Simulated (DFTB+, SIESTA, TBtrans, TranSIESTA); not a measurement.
# Green-function transport: thiophenedithiolate between two Ag chains

Which level of theory is enough for the transmission of thiophenedithiolate between two Ag chains? The current runs along the third cell vector; the first and last atoms are layers of the leads.

Main program and level: SIESTA 5.4.2, TranSIESTA 5.4.2, TBtrans 5.4.2, DFTB+ 25.1 and DFTB+ 25.1, with a numpy script; PBE, numerical atomic orbitals (DZP), PseudoDojo norm-conserving files converted to PSML; other levels are named step by step, in the first sound run; inputs show where later runs differ.

## (1) The structure

The cell holds 19 atoms: 10 Ag, 3 S, 2 H and 4 C. Cell: a = 15.951 Å, b = 9.000 Å, c = 32.172 Å, α = 90.0°, β = 90.0°, γ = 90.0°. Regions: left electrode layer, 3 atoms (3 Ag); scattering region, 13 atoms (4 Ag, 3 S, 2 H and 4 C); right electrode layer, 3 atoms (3 Ag). Vacuum lies along a and b. The structure's axis is c.

Structure file:

```xyz
19
Lattice="15.9513 0.0000 0.0000 0.0000 9.0000 0.0000 0.0000 0.0000 32.1720" Properties=species:S:1:pos:R:3
Ag    7.9757    4.5000    1.3300
Ag    7.9757    4.5000    3.9900
Ag    7.9757    4.5000    6.6500
Ag    7.9757    4.5000    9.3100
Ag    7.9757    4.5000   11.9700
S    10.1077    4.5000   13.1566
H    12.7013    4.5000   14.7617
C    10.5292    4.5000   14.8566
C    11.8061    4.5000   15.3721
S     9.3449    4.5000   16.0860
C    11.8061    4.5000   16.7998
C    10.5292    4.5000   17.3154
H    12.7013    4.5000   17.4102
S    10.1077    4.5000   19.0153
Ag    7.9757    4.5000   20.2020
Ag    7.9757    4.5000   22.8620
Ag    7.9757    4.5000   25.5220
Ag    7.9757    4.5000   28.1820
Ag    7.9757    4.5000   30.8420
```

## (2) One principal layer of the lead

The half-infinite leads enter through self-energies, which come from the Hamiltonian of one bulk principal layer. This run also gives the lead's Fermi level, to which the junction is matched.

File ELEC.fdf:

```
SystemLabel ELEC
NumberOfAtoms 3
NumberOfSpecies 4
%block ChemicalSpeciesLabel
  1 47 Ag
  2 16 S
  3 1 H
  4 6 C
%endblock ChemicalSpeciesLabel
LatticeConstant 1.0 Ang
%block LatticeVectors
  15.951333 0.000000 0.000000
  0.000000 9.000000 0.000000
  0.000000 0.000000 7.980000
%endblock LatticeVectors
AtomicCoordinatesFormat Ang
%block AtomicCoordinatesAndAtomicSpecies
  7.975667 4.500000 1.330000 1
  7.975667 4.500000 3.990000 1
  7.975667 4.500000 6.650000 1
%endblock AtomicCoordinatesAndAtomicSpecies
XC.Functional GGA
XC.Authors PBE
PAO.BasisSize DZP
PAO.EnergyShift 0.01 Ry
PAO.SplitNorm 0.15
Mesh.Cutoff 300 Ry
ElectronicTemperature 300 K
Spin non-polarized
MaxSCFIterations 200
SCF.MustConverge true
SCF.DM.Tolerance 0.0001
SCF.H.Tolerance 0.001 eV
SCF.Mixer.Method Pulay
SCF.Mixer.Weight 0.1
SCF.Mixer.History 10
WriteMullikenPop 1
%block kgrid.MonkhorstPack
  1 0 0 0.0
  0 1 0 0.0
  0 0 38 0.0
%endblock kgrid.MonkhorstPack
Diag.ParallelOverK true
TS.HS.Save true
TS.DE.Save true
```

The run is started by

```bash
OMP_NUM_THREADS=1 mpirun -n 2 siesta ELEC.fdf > dzp.lead.out
```

The log of the run:

```text
[set-up: chosen lines alone; mixer, timer, moment and ruler lines and repeats of a warning are left out throughout]
                           *  WELCOME TO SIESTA  *
reinit: Reading from file ELEC.fdf
reinit: System Label: ELEC
Semicore shell(s) with  8 electrons included in the valence for Ag
%block PAO.Basis                 # Define Basis set
# WARNING: This information might be incomplete!
Ag                    5                    # Species label, number of l-shells
 n=4   0   1                         # n, l, Nzeta
   2.481
   1.000
 n=5   0   2                         # n, l, Nzeta
   6.899      5.057
   1.000      1.000
 n=4   1   1                         # n, l, Nzeta
   2.799
   1.000
 n=5   1   1                         # n, l, Nzeta
   6.899
   1.000
 n=4   2   2                         # n, l, Nzeta
   4.369      2.859
   1.000      1.000
S                     2                    # Species label, number of l-shells
 n=3   0   2                         # n, l, Nzeta
   4.449      3.085
   1.000      1.000
 n=3   1   2 P   1                   # n, l, Nzeta, Polarization, NzetaPol
   5.501      3.851
   1.000      1.000
H                     1                    # Species label, number of l-shells
 n=1   0   2 P   1                   # n, l, Nzeta, Polarization, NzetaPol
   5.233      3.529
   1.000      1.000
C                     2                    # Species label, number of l-shells
 n=2   0   2                         # n, l, Nzeta
   4.484      3.048
   1.000      1.000
 n=2   1   2 P   1                   # n, l, Nzeta, Polarization, NzetaPol
   5.436      3.692
   1.000      1.000
%endblock PAO.Basis
siesta: System type = chain
initatomlists: Number of atoms, orbitals, and projectors:      3    57    54
redata: Spin configuration                          = none
redata: Mesh Cutoff                                 =   300.0000 Ry
redata: Max. number of SCF Iter                     =      200
Total number of electrons:    57.000000
siesta: k-grid: Number of k-points = 20
Attempting to read DM from file... Failed...
InitMesh: MESH = 180 x 96 x 90 = 1555200
InitMesh: Mesh cutoff (required, used) =   300.000   314.456 Ry
[...]
iscf     Eharris(eV)        E_KS(eV)     FreeEng(eV)     dDmax    Ef(eV) dHmax(eV)
   scf:    1   -12604.166244   -12630.586949   -12630.607562  1.592638 -2.130440 16.312260
   scf:    2   -12648.559934   -12640.744363   -12640.755122  0.779245 -3.237235  8.912630
   scf:    3   -12646.078274   -12643.830914   -12643.833520  0.339061 -3.774690  3.564416
   scf:    4   -12644.610657   -12644.355464   -12644.357975  0.166036 -4.114132  0.271484
   scf:    5   -12644.358917   -12644.357348   -12644.359863  0.007609 -4.155553  0.129405
   scf:    6   -12644.358230   -12644.357875   -12644.360394  0.005824 -4.189734  0.021082
   scf:    7   -12644.357902   -12644.357892   -12644.360411  0.001095 -4.193695  0.001105
mix: Pulay -- inversion failed, > SVD [rank/size] 4 / 6
   scf:    8   -12644.357893   -12644.357893   -12644.360411  0.000031 -4.193751  0.000479
SCF Convergence by DM+H criterion
max |DM_out - DM_in|         :     0.0000311818
max |H_out - H_in|      (eV) :     0.0004793514
SCF cycle converged after 8 iterations
[...]
siesta: E_KS(eV) =           -12644.3579
[...]
Max    0.000001    constrained
[...]
siesta: Final energy (eV):
siesta:  Band Struct. =   -1814.192581
siesta:       Kinetic =    4360.588337
siesta:       Hartree =   11703.512237
siesta:         Edftu =       0.000000
siesta:       Eso     =       0.000000
siesta:    Ext. field =       0.000000
siesta:         Exch. =   -1791.402796
siesta:         Corr. =    -100.483481
siesta:     Bulk bias =       0.000000
siesta:   Exch.-corr. =   -1891.886277
siesta:  Ion-electron =  -27998.394236
siesta:       Ion-ion =    1181.822047
siesta:       Ekinion =       0.000000
siesta: D3 dispersion =       0.000000
siesta:         Total =  -12644.357893
siesta:         Fermi =      -4.193751
[...]
WARNING: BASIS_ENTHALPY and BASIS_HARRIS_ENTHALPY files are deprecated. They will be removed in future releases.
[...]
Mulliken Atomic Populations:
Atom #   charge [q] valence [e]  Species
     1     0.000000   19.000000  Ag
     2    -0.000000   19.000000  Ag
     3    -0.000000   19.000000  Ag
--------------------
 Total    -0.000000
[...]
Job completed
Job completed
```

Run time: 10 s. Hardware: 2 MPI ranks of Intel Xeon Platinum 8375C at 2.90GHz (Ice Lake), shared host; peak memory 0.58 GiB.

Numbers from this step:

- free energy: -12644.3604 eV
- Fermi energy: -4.194 eV
- orbitals: 57
- largest coupling past the next principal layer: 0 eV

SIESTA lists orbital radii in bohr. The longest on the lead's atoms, 6.90 bohr, is 3.65 Å, so two such orbitals overlap up to 7.30 Å; the nearest atoms of layers two apart are 10.64 Å apart. The projectors of the pseudopotentials let the Hamiltonian reach a little farther than the overlap.

A principal layer may touch only the next one. The stored Hamiltonian has no element past the next layer.

(Continued in part 2 of 6.)

[Logs are printed without paths, hosts, clocks, repeated set-up lines and the standing remarks that a program may print on its own settings, such as how far it seeks lower states.]

[Hosts, paths, dates, database ids (printed as entryN), source tags and the programs' standing remarks are cut or masked in the printed files.]

[The hand estimate by Mott's formula is printed only where it lies within 25 % of the full integral.]
